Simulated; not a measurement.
**Random alloy of the zinc-blende GaAs-AlAs line, x = 0.5 (64 atoms): geometry optimisation**

How does random alloy of the zinc-blende GaAs-AlAs line, x = 0.5 (64 atoms) relax, and what do bonds, charges and levels look like afterwards?

Calculated with an electronic-structure code; Kohn-Sham DFT, PBE, PAW (set soft_2), plane waves.

## 1. Starting point

The cell holds 64 atoms: 16 Al, 32 As and 16 Ga. Its edges and angles: a = 11.480 Å, b = 11.480 Å, c = 11.480 Å, α = 90.0°, β = 90.0°, γ = 90.0°. It derives from GaAs (zinc-blende GaAs-AlAs) and AlAs, repeated 2×2×2. Zinc-blende GaAs-AlAs: 64 atoms, 16 of 32 Ga sites given to Al at random, cell and internal coordinates interpolated linearly between the end members (Vegard's rule); not relaxed, displaced by a Gaussian of 0.02 Å. Lattice constants are starting values near those of PBE.

Before any run, some limits are plain. The host structure and its lattice constant were typed by rule, without a check against the phase diagram. Only the Γ point is sampled in the main run, in a cell whose shortest periodic width is 11 Å.

## 2. Single point at the start

The forces at the start show how far the geometry lies from a minimum of this functional.

File input.yaml:

```yaml
crystal:
  lattice:
    - [11.48, 0.0, 0.0]
    - [0.0, 11.48, 0.0]
    - [0.0, 0.0, 11.48]
  atoms:
    - { symbol: Al, position: [0.00283, 0.99893, 0.99908] }
    - { symbol: As, position: [0.12313, 0.12651, 0.12099] }
    - { symbol: Ga, position: [0.00304, 0.24867, 0.25056] }
    - { symbol: As, position: [0.12457, 0.37755, 0.37141] }
    - { symbol: Ga, position: [0.24944, 0.99933, 0.25198] }
    - { symbol: As, position: [0.37308, 0.1247, 0.37347] }
    - { symbol: Ga, position: [0.25007, 0.25102, 0.99808] }
    - { symbol: As, position: [0.37699, 0.37657, 0.12588] }
    - { symbol: Al, position: [0.00157, 0.99881, 0.49979] }
    - { symbol: As, position: [0.12337, 0.12453, 0.62592] }
    - { symbol: Ga, position: [0.9988, 0.24931, 0.7488] }
    - { symbol: As, position: [0.12353, 0.37383, 0.87498] }
    - { symbol: Ga, position: [0.24805, 0.00041, 0.75289] }
    - { symbol: As, position: [0.37629, 0.12467, 0.87345] }
    - { symbol: Ga, position: [0.2487, 0.25295, 0.50009] }
    - { symbol: As, position: [0.37389, 0.37533, 0.62866] }
    - { symbol: Ga, position: [0.00021, 0.50108, 0.00052] }
    - { symbol: As, position: [0.12439, 0.62301, 0.12439] }
    - { symbol: Ga, position: [0.99964, 0.75102, 0.25146] }
    - { symbol: As, position: [0.12662, 0.8755, 0.37654] }
    - { symbol: Al, position: [0.24869, 0.50218, 0.25089] }
    - { symbol: As, position: [0.37448, 0.62585, 0.37487] }
    - { symbol: Al, position: [0.25197, 0.75265, 0.00381] }
    - { symbol: As, position: [0.37257, 0.87248, 0.12412] }
    - { symbol: Ga, position: [0.00028, 0.50153, 0.50055] }
    - { symbol: As, position: [0.12148, 0.62447, 0.62644] }
    - { symbol: Al, position: [0.0004, 0.75133, 0.74961] }
    - { symbol: As, position: [0.12465, 0.87533, 0.87571] }
    - { symbol: Ga, position: [0.25035, 0.50021, 0.74883] }
    - { symbol: As, position: [0.37566, 0.62521, 0.87697] }
    - { symbol: Ga, position: [0.25209, 0.75032, 0.49935] }
    - { symbol: As, position: [0.37389, 0.87574, 0.62513] }
    - { symbol: Ga, position: [0.4994, 8.0e-05, 0.99892] }
    - { symbol: As, position: [0.62622, 0.12422, 0.12713] }
    - { symbol: Al, position: [0.5007, 0.25103, 0.24809] }
    - { symbol: As, position: [0.6253, 0.37629, 0.37334] }
    - { symbol: Al, position: [0.74954, 6.0e-05, 0.24761] }
    - { symbol: As, position: [0.87555, 0.12647, 0.3735] }
    - { symbol: Al, position: [0.75061, 0.24771, 0.99993] }
    - { symbol: As, position: [0.87219, 0.37695, 0.12571] }
    - { symbol: Ga, position: [0.49996, 0.99865, 0.50222] }
    - { symbol: As, position: [0.62843, 0.12176, 0.62715] }
    - { symbol: Al, position: [0.50284, 0.25059, 0.74791] }
    - { symbol: As, position: [0.6265, 0.37468, 0.87395] }
    - { symbol: Al, position: [0.74786, 0.00096, 0.75138] }
    - { symbol: As, position: [0.87391, 0.12591, 0.87301] }
    - { symbol: Ga, position: [0.7514, 0.25008, 0.49967] }
    - { symbol: As, position: [0.87482, 0.37651, 0.62631] }
    - { symbol: Al, position: [0.50092, 0.50024, 0.00014] }
    - { symbol: As, position: [0.62608, 0.62541, 0.12619] }
    - { symbol: Al, position: [0.49946, 0.74576, 0.25181] }
    - { symbol: As, position: [0.62881, 0.87577, 0.37483] }
    - { symbol: Ga, position: [0.74976, 0.49979, 0.25003] }
    - { symbol: As, position: [0.87305, 0.6241, 0.37326] }
    - { symbol: Al, position: [0.75043, 0.74948, 0.00086] }
    - { symbol: As, position: [0.8747, 0.87672, 0.12537] }
    - { symbol: Al, position: [0.50382, 0.4967, 0.49887] }
    - { symbol: As, position: [0.62657, 0.6294, 0.62457] }
    - { symbol: Al, position: [0.50008, 0.74961, 0.75232] }
    - { symbol: As, position: [0.6245, 0.87618, 0.87444] }
    - { symbol: Ga, position: [0.74778, 0.50055, 0.75088] }
    - { symbol: As, position: [0.87725, 0.62481, 0.87392] }
    - { symbol: Al, position: [0.75098, 0.75042, 0.50049] }
    - { symbol: As, position: [0.87487, 0.87702, 0.62564] }
kpoints:
  mp_grid: { grid: [1, 1, 1] }
hamiltonian:
  xc: pbe
scf:
  occupations: { method: fermi_dirac, width: 0.025 }
output:
  forces: true
```

Command:

```
> dft run input.yaml --threads 4 --pin off --max-ram 8192MiB --backend cpu --events-out ev --progress --plain --runs-dir out
```

Numbers of over 12 decimals in the logs are rounded to 6 here.

Log:

```text
Engine: dft, x86_64-unknown-linux-gnu
Pseudopotentials: kind: paw
Pseudopotential: Al, paw, valence charge 3, recommended cutoff 420 eV (normal), Al.paw
Pseudopotential: As, paw, valence charge 15, recommended cutoff 420 eV (normal), As.paw
Pseudopotential: Ga, paw, valence charge 13, recommended cutoff 420 eV (normal), Ga.paw
Functional definition: PBE
  parameter kappa = 0.804
  parameter beta = 0.066725
  exchange = pbe_x(kappa = kappa, mu = beta*pi^2/3)
  correlation = pbe_c(beta = beta)
Crystal: 64 atoms, lattice volume = 1512.954 Å³
Basis set: ecut = 420 eV, 29423 PW (Γ), exchange–correlation on 160×160×160 points (8 copies of the dense FFT grid, shifted against one another)
Bands: 432, of which v1, the nominal top of the filled ones, is band 368 counted from 1 (367 counted from 0)
Symmetry: 1 space group operations
Space group: P1 (ITA 1), of the structure as read, at distance tolerance 1.1e-4 Å
k-points: 1
Non-local potential: Al, projectors of the file, l = 0: 2, l = 1: 2, l = 2: 1
Non-local potential: As, projectors of the file, l = 0: 2, l = 1: 2, l = 2: 3, l = 3: 1
Non-local potential: Ga, projectors of the file, l = 0: 2, l = 1: 2, l = 2: 3, l = 3: 1
PAW form: soft (Blöchl's): semilocal exchange-correlation on the pseudo side does not see the compensation charge
PAW one-centre angular grid: Al, 110 points (default); XC on 64 Gauss nodes
PAW one-centre angular grid: As, 590 points (default); XC on 64 Gauss nodes
PAW one-centre angular grid: Ga, 590 points (default); XC on 64 Gauss nodes
Initial density: superposition of atomic densities (neutral atoms: chi_scale 0, normalization atom), corrected by the library's trained network
Initial wavefunctions: pseudopotential atomic-orbital guess
Functional: x = pbe(κ = 0.804, μ = 0.219515), c = pbe(β = 0.066725)
SCF iter   1: F=—  HF=-224546.163028 eV  |F-HF|=—  |Δ(HF+E_count)|=         —  Δρ=1.36e-3  dr2=2.27e-2  ethr=1.77e-3  ⟨swp⟩=6.0  Hψ=1568  notcnv=0  defer=10
preconditioner: auto → Resta (q_TF=auto, 2.420 Å⁻¹)  ε∞=3.6  [insulator: Δε(μ)=0.837 eV  Ē_g=12.059 eV  σ=0.025 eV  W_gap=1.00  n_scr=364 (ndim 8)  ℏωp=19.5 eV  f_vac=0.047  D(μ)=0.00/eV (n_scr^D=0)  ε∞_Penn≈3.6]
SCF iter   2: F=—  HF=-224546.141634 eV  |F-HF|=—  |Δ(HF+E_count)|=   2.14e-2  Δρ=6.27e-4  dr2=5.20e-3  ethr=3.09e-6  ⟨swp⟩=2.0  Hψ=870  notcnv=0  defer=47
SCF iter   3: F=—  HF=-224546.142271 eV  |F-HF|=—  |Δ(HF+E_count)|=   6.38e-4  Δρ=3.54e-4  dr2=1.24e-3  ethr=7.06e-7  ⟨swp⟩=2.0  Hψ=744  notcnv=0  defer=41
automatic band count: iteration 3 solves 426 bands in place of 432: the levels show a gap, and the empty bands left out lie too high to hold charge; the band table lists the bands solved (type scf.n_extra_bands for more)
SCF iter   4: F=—  HF=-224546.141855 eV  |F-HF|=—  |Δ(HF+E_count)|=   4.17e-4  Δρ=9.36e-5  dr2=1.16e-4  ethr=1.69e-7  ⟨swp⟩=2.0  Hψ=584  notcnv=0  defer=41
SCF iter   5: F=—  HF=-224546.141847 eV  |F-HF|=—  |Δ(HF+E_count)|=   7.56e-6  Δρ=3.05e-5  dr2=1.58e-5  ethr=1.57e-8  ⟨swp⟩=2.0  Hψ=744  notcnv=0  defer=41
SCF iter   6: F=—  HF=-224546.142815 eV  |F-HF|=—  |Δ(HF+E_count)|=   9.68e-4  Δρ=1.72e-5  dr2=3.46e-6  ethr=2.14e-9  ⟨swp⟩=2.0  Hψ=744  notcnv=0  defer=41
SCF iter   7: F=—  HF=-224546.142817 eV  |F-HF|=—  |Δ(HF+E_count)|=   2.67e-6  Δρ=3.26e-6  dr2=2.39e-7  ethr=4.70e-10  ⟨swp⟩=2.0  Hψ=742  notcnv=0  defer=41
SCF iter   8: F=-224546.142818 eV  HF=-224546.142818 eV  |F-HF|=3.75e-8  |Δ(HF+E_count)|=   4.25e-7  Δρ=1.26e-6  dr2=4.12e-8  ethr=1.36e-11  ⟨swp⟩=4.0  Hψ=1500  notcnv=0
SCF 1 converged in 8 iterations: F = -224546.142818 eV  dr2 = 4.12e-8
  greatest PAW one-centre occupation: 0.999 electrons in one spin orbital (limit 2), on the As atom at site 11 (counted from 0), in its partial waves of l = 2
SCF converged after 8 iterations
Free energy (F): -224546.142818 eV
Harris-Foulkes:  -224546.142818 eV  (|F-HF|=3.75e-8)
Internal energy: -224546.142818 eV  (E = F + TS)
E sigma→0 (E₀):  -224546.142818 eV
Entropy (-TS):   -0.000000 eV (-0.000 meV/atom)
Fermi energy:    7.247222 eV
--- Per-component energies (eV) ---
  E_band       = -9659.855134
  E_kinetic    = 5516.664163
  E_local      = -104856.270468  (includes V_loc(G=0)·N_el)
  E_nonlocal   = -14483.361241
  E_hartree    = 53669.783359
  E_xc         = -4260.788257
  E_vxc        = -3908.945032  (∫ρ·V_xc dr)
  E_paw        = -98057.423779  (= ΣΔE_a)
  E_vpaw       = 732.541428  (= ΣTr[D̂ρ^β])
  E_aug_tail   = -0.001683  (compensation charges beyond the density's cutoff)
  E_ewald      = -62074.744910
  E_smearing   = -0.000000  (= −TS)
  E_closure    = 0.000000  (closes the sum)
  Σ components = -224546.142818   (vs F -224546.142818, Δ=0.00e0)
--- Forces (eV/Å), atoms counted from 1 ---
  atom   1  Al    -0.48595452     0.17842062    -0.07698471
  atom   2  As     0.35006297    -0.20576027     0.32461664
  atom   3  Ga    -0.37320932     0.24440325    -0.24763889
  atom   4  As     0.05709703    -0.08631370     0.41038654
  atom   5  Ga    -0.10469250     0.12723781    -0.42202338
  atom   6  As     0.34502250     0.21272409     0.23800560
  atom   7  Ga     0.17118828     0.00711267     0.08607609
  atom   8  As    -0.22491641     0.01915301    -0.07099230
  atom   9  Al    -0.25211272     0.21726182     0.01619654
  atom  10  As     0.16935120     0.07242528    -0.16106816
  atom  11  Ga     0.00866148     0.09260579     0.04139149
  atom  12  As     0.07820316     0.17786274    -0.10866869
  atom  13  Ga     0.10903886     0.03819387    -0.24428205
  atom  14  As     0.04364001     0.21070958     0.02475907
[...]
atom  63  Al     0.18117553     0.12642529    -0.08878104
  atom  64  As     0.00580334    -0.11576596     0.00437943
  max |Σ_I F_I| component: 2.40e-6 eV/Å
```

Wall time 43 s (4 threads of Intel Xeon at 2.50GHz (Skylake/Cascade Lake), shared host); peak memory 2.1 GiB; 91 s of CPU time.

Numbers from this run:

```
free energy            : -224546.1428 eV
free energy per atom   : -3508.5335 eV/atom
SCF cycles             : 8
r.m.s. force component : 0.2182 eV/Å
longest force          : 0.8056 eV/Å
Fermi energy           : 7.247 eV
```

The r.m.s. force component of 0.22 eV/Å sets the starting point.

Length of the force by element:

| element | coordination | atoms | mean length of the force (eV/Å) | spread | least | most |
| --- | --- | --- | --- | --- | --- | --- |
| Al | all | 16 | 0.352 | 0.187 | 0.113 | 0.782 |
| As | all | 32 | 0.373 | 0.157 | 0.116 | 0.806 |
| Ga | all | 16 | 0.265 | 0.124 | 0.0731 | 0.510 |

## 3. Cell and atoms relaxed

The cell is relaxed with the atoms, since the starting lattice needn't suit this functional.

Edit input.yaml of step 2 so:

```diff
@@ -15 +15,5 @@
   forces: true
+relax:
+  f_tol: 0.04
+  max_steps: 150
+  cell: {}
```

Log:

```text
[...]
Crystal: 64 atoms, lattice volume = 1512.954 Å³
Basis set: ecut = 420 eV, 29423 PW (Γ), exchange–correlation on 160×160×160 points (8 copies of the dense FFT grid, shifted against one another)
Bands: 442, of which v1, the nominal top of the filled ones, is band 368 counted from 1 (367 counted from 0)
Symmetry: 1 space group operations
[...]
k-points: 1
[...]
SCF iter   1: F=—  HF=-224546.162705 eV  |F-HF|=—  |Δ(HF+E_count)|=         —  Δρ=1.36e-3  dr2=2.26e-2  ethr=1.77e-3  ⟨swp⟩=6.0  Hψ=1636  notcnv=0  defer=17
[...]
SCF iter   8: F=-224546.142818 eV  HF=-224546.142818 eV  |F-HF|=4.17e-8  |Δ(HF+E_count)|=   3.96e-7  Δρ=1.29e-6  dr2=4.06e-8  ethr=1.36e-11  ⟨swp⟩=4.0  Hψ=1516  notcnv=0
SCF 1 converged in 8 iterations: F = -224546.142818 eV  dr2 = 4.06e-8
[...]
relax step   1: F+E_penalty+E_count = -224546.14281770 eV  Δ(F+E_penalty+E_count) = +0.000e0 eV  max|allowed force component| = 5.492e-1 eV/Å  Δτ_max = 0.0000 Å  P = +0.115 GPa  Ω = 1512.954 Å³  (8 SCF iters, dr2 threshold 1.00e-7 eV, accepted)
[...]
relax step   2: F+E_penalty+E_count = -224546.43913891 eV  Δ(F+E_penalty+E_count) = -2.963e-1 eV  max|allowed force component| = 1.368e-1 eV/Å  Δτ_max = 0.0708 Å  P = +0.084 GPa  Ω = 1512.288 Å³  energy of the carried Pulay correction = +1.394e-4 eV  (6 SCF iters, dr2 threshold 6.40e-6 eV, accepted)
[...]
relax step   3: F+E_penalty+E_count = -224546.46157606 eV  Δ(F+E_penalty+E_count) = -2.244e-2 eV  max|allowed force component| = 8.659e-3 eV/Å  Δτ_max = 0.0287 Å  P = -0.034 GPa  Ω = 1514.974 Å³  energy of the carried Pulay correction = -4.227e-4 eV  (6 SCF iters, dr2 threshold 1.17e-6 eV, accepted)
[...]
relax step   4: F+E_penalty+E_count = -224546.46157561 eV  Δ(F+E_penalty+E_count) = +4.485e-7 eV  max|allowed force component| = 8.663e-3 eV/Å  Δτ_max = 0.0000 Å  P = -0.034 GPa  Ω = 1514.974 Å³  stress off target by 3.79e-2 GPa  SCF on the basis re-selected at this cell (its energy is not comparable with the rows above)  (6 SCF iters)
basis re-selected at this cell: Δ(F+E_penalty+E_count) = +4.485e-7 eV, ΔP = +0.001 GPa vs the last step (what re-selecting the basis moved, of the pressure what is left beyond the Pulay correction that the steps carried, after the strain that the cell walked since its last selection, [...]
SCF converged after 6 iterations
Free energy (F): -224546.461576 eV
[...]
Internal energy: -224546.461576 eV  (E = F + TS)
E sigma→0 (E₀):  -224546.461576 eV
Entropy (-TS):   -0.000000 eV (-0.000 meV/atom)
Fermi energy:    7.222629 eV
[...]
--- Forces (eV/Å), atoms counted from 1 ---
  atom   1  Al    -0.00017542    -0.00480982    -0.00167174
  atom   2  As    -0.00006430    -0.00046628     0.00149218
  atom   3  Ga    -0.00353635     0.00182197     0.00071375
  atom   4  As     0.00018160     0.00030897     0.00105543
  atom   5  Ga     0.00259511     0.00296149    -0.00189939
  atom   6  As    -0.00147533     0.00003841     0.00029725
  atom   7  Ga     0.00604342    -0.00363210    -0.00051005
  atom   8  As    -0.00128745     0.00172636     0.00120386
  atom   9  Al    -0.00196561    -0.00209304    -0.00385107
  atom  10  As     0.00207375    -0.00002502     0.00035313
  atom  11  Ga    -0.00012934    -0.00064598    -0.00313655
  atom  12  As     0.00067275     0.00058659     0.00008244
  atom  13  Ga     0.00298236     0.00009174    -0.00243486
  atom  14  As    -0.00011406    -0.00101174    -0.00179046
[...]
atom  63  Al    -0.00302679     0.00534975    -0.00413811
  atom  64  As     0.00083222     0.00149141    -0.00085000
  max |Σ_I F_I| component: 1.88e-6 eV/Å
--- Stress (GPa, compression-positive) ---
       -0.034248      -0.001572      -0.003407
       -0.001572      -0.032460      -0.000221
       -0.003407      -0.000221      -0.034154
  P = ⅓ Tr σ = -0.0336 GPa (-0.336 kbar)
--- Relaxed structure (3 steps of the walk, 3 accepted, 1 SCFs on fresh bases) ---
  F+E_penalty+E_count = -224546.46157561 eV   max|allowed force component| = 8.663e-3 eV/Å   (the final SCF, on the basis selected at the relaxed cell)
  cell:  # Å, volume = 1514.9738 Å³
    - [11.484856, 0.000266128, 0.000320379]
    - [0.000266128, 11.484850, 0.000271005]
    - [0.000320379, 0.000271005, 11.485615]
  atoms:
    - { symbol: Al, position: [-0.000111992, 1.000017, 0.999835] }
    - { symbol: As, position: [0.124685, 0.124739, 0.124641] }
    - { symbol: Ga, position: [0.000185688, 0.250201, 0.250181] }
    - { symbol: As, position: [0.125501, 0.375492, 0.374658] }
[...]
- { symbol: As, position: [0.875040, 0.875046, 0.625132] }
```

It took 3.3 min on 4 threads; peak memory 2.1 GiB.

The steps of the relaxation:

| step | energy less that of the first step (eV) | largest force component (eV/Å) | pressure (GPa) | volume (Å³) |
| --- | --- | --- | --- | --- |
| 1 | 0.0000 | 0.5492 | 0.11 | 1512.95 |
| 2 | -0.2963 | 0.1368 | 0.08 | 1512.29 |
| 3 | -0.3188 | 0.0087 | -0.03 | 1514.97 |
| 4* | -0.3188 | 0.0087 | -0.03 | 1514.97 |

Relaxation steps marked * repeat the geometry before them on a plane-wave basis chosen anew for their cell, so energy and pressure can jump there.

| cell as run | before | after | change |
| --- | --- | --- | --- |
| a (Å) | 11.480 | 11.485 | +0.0 % |
| b (Å) | 11.480 | 11.485 | +0.0 % |
| c (Å) | 11.480 | 11.486 | +0.0 % |
| volume (Å³/atom) | 23.64 | 23.67 | +0.1 % |

The atoms that moved most (Å, as changes of fractional coordinates times the final cell):

| atom | dx | dy | dz | length |
| --- | --- | --- | --- | --- |
| Al57 | -0.042 | 0.043 | 0.013 | 0.062 |
| Al23 | -0.023 | -0.026 | -0.046 | 0.058 |
| As42 | -0.038 | 0.039 | -0.014 | 0.056 |
| Al51 | 0.010 | 0.051 | -0.020 | 0.056 |
| As2 | 0.018 | -0.020 | 0.042 | 0.050 |
| As16 | 0.024 | -0.001 | -0.042 | 0.048 |
| As58 | -0.021 | -0.043 | 0.001 | 0.048 |
| As4 | 0.011 | -0.024 | 0.037 | 0.045 |

The relaxation changed the energy by -4.98 meV/atom, and atoms moved by 0.031 Å r.m.s., 0.062 Å at most.

## 4. Distances and neighbours after relaxation

Bonds before and after, by the cutoffs listed below:

| pair | bonds before | bonds after | mean before (Å) | mean after (Å) | spread before (Å) | spread after (Å) |
| --- | --- | --- | --- | --- | --- | --- |
| As-Al | 64 | 64 | 2.483 | 2.483 | 0.028 | 0.001 |
| As-Ga | 64 | 64 | 2.489 | 2.491 | 0.024 | 0.002 |

Density 4.32 g/cm³, 23.67 Å³ an atom.

g(r), total and by pair (bins of 0.2 Å):

| r (Å) | total | As-As | As-Al | As-Ga | Al-Al | Al-Ga | Ga-Ga |
| --- | --- | --- | --- | --- | --- | --- | --- |
| 2.40 | 6.15 | 0.00 | 12.30 | 12.30 | 0.00 | 0.00 | 0.00 |
| 2.60 | 0.00 | 0.00 | 0.00 | 0.00 | 0.00 | 0.00 | 0.00 |
| 2.80 | 0.00 | 0.00 | 0.00 | 0.00 | 0.00 | 0.00 | 0.00 |
| 3.00 | 0.00 | 0.00 | 0.00 | 0.00 | 0.00 | 0.00 | 0.00 |
| 3.20 | 0.00 | 0.00 | 0.00 | 0.00 | 0.00 | 0.00 | 0.00 |
| 3.40 | 0.00 | 0.00 | 0.00 | 0.00 | 0.00 | 0.00 | 0.00 |
| 3.60 | 0.00 | 0.00 | 0.00 | 0.00 | 0.00 | 0.00 | 0.00 |
| 3.80 | 0.00 | 0.00 | 0.00 | 0.00 | 0.00 | 0.00 | 0.00 |
| 4.00 | 6.80 | 13.65 | 0.00 | 0.00 | 13.90 | 13.35 | 13.90 |
| 4.20 | 0.00 | 0.00 | 0.00 | 0.00 | 0.00 | 0.00 | 0.00 |
| 4.40 | 0.00 | 0.00 | 0.00 | 0.00 | 0.00 | 0.00 | 0.00 |
| 4.60 | 0.00 | 0.00 | 0.00 | 0.00 | 0.00 | 0.00 | 0.00 |
| 4.80 | 4.96 | 0.00 | 9.90 | 9.90 | 0.00 | 0.00 | 0.00 |
| 5.00 | 0.00 | 0.00 | 0.00 | 0.00 | 0.00 | 0.00 | 0.00 |
| 5.20 | 0.00 | 0.00 | 0.00 | 0.00 | 0.00 | 0.00 | 0.00 |
| 5.40 | 0.00 | 0.00 | 0.00 | 0.00 | 0.00 | 0.00 | 0.00 |
| 5.60 | 0.00 | 0.00 | 0.00 | 0.00 | 0.00 | 0.00 | 0.00 |
| 5.80 | 1.72 | 3.44 | 0.00 | 0.00 | 3.16 | 3.73 | 3.16 |
| 6.00 | 0.00 | 0.00 | 0.00 | 0.00 | 0.00 | 0.00 | 0.00 |
| 6.20 | 2.88 | 0.00 | 5.75 | 5.75 | 0.00 | 0.00 | 0.00 |
| 6.40 | 0.00 | 0.00 | 0.00 | 0.00 | 0.00 | 0.00 | 0.00 |
| 6.60 | 0.00 | 0.00 | 0.00 | 0.00 | 0.00 | 0.00 | 0.00 |
| 6.80 | 0.00 | 0.00 | 0.00 | 0.00 | 0.00 | 0.00 | 0.00 |
| 7.00 | 4.58 | 9.15 | 0.00 | 0.00 | 8.80 | 9.55 | 8.80 |
| 7.20 | 0.00 | 0.00 | 0.00 | 0.00 | 0.00 | 0.00 | 0.00 |
| 7.40 | 2.70 | 0.00 | 5.40 | 5.40 | 0.00 | 0.00 | 0.00 |
| 7.60 | 0.00 | 0.00 | 0.00 | 0.00 | 0.00 | 0.00 | 0.00 |
| 7.80 | 0.00 | 0.00 | 0.00 | 0.00 | 0.00 | 0.00 | 0.00 |

Bonds by pair of elements; cutoffs follow the first minimum of g(r), held within bounds set by covalent radii, and pairs that aren't listed don't count as bonded:

| pair A-B | cutoff (Å) | bonds | mean length (Å) | spread (Å) | shortest (Å) | B about A | A about B |
| --- | --- | --- | --- | --- | --- | --- | --- |
| As-Al | 2.88 | 64 | 2.48 | 0.001 | 2.48 | 2 | 4 |
| As-Ga | 2.88 | 64 | 2.49 | 0.002 | 2.49 | 2 | 4 |

How many atoms have how many bonded neighbours:

| element | mean | 4 |
| --- | --- | --- |
| Al | 4 | 16 |
| As | 4 | 32 |
| Ga | 4 | 16 |

Bond angles (no mean is given where the spread exceeds 20°):

| angle | count | mean (°) | spread (°) |
| --- | --- | --- | --- |
| As-Ga-As | 96 | 110 | 0.2 |
| As-Al-As | 96 | 110 | 0.2 |
| Al-As-Ga | 94 | 110 | 0.2 |
| Ga-As-Ga | 49 | 109 | 0.1 |
| Al-As-Al | 49 | 110 | 0.1 |

Rings of the network by King's shortest-path rule, up to 12 atoms, one path for each pair of neighbours; H, halogens, alkali and alkaline-earth atoms are left out, and the last column divides by all other atoms, bonded or not:

| ring size (atoms) | rings | per network atom |
| --- | --- | --- |
| 6 | 128 | 2 |

Counting bonds as in the table, all Al atoms have 4, all As atoms have 4 and all Ga atoms have 4 bonded neighbours. The As-Ga-As angle averages 110° with a spread of 0.2°. All rings counted have 6 atoms.

(Continued in part 2 of 3.)

[Logs are printed without paths, hosts, clocks, repeated set-up lines and the standing remarks that a program may print on its own settings, such as how far it seeks lower states.]

[Hosts, paths, dates, database ids (printed as entryN), source tags and the programs' standing remarks are cut or masked in the printed files.]
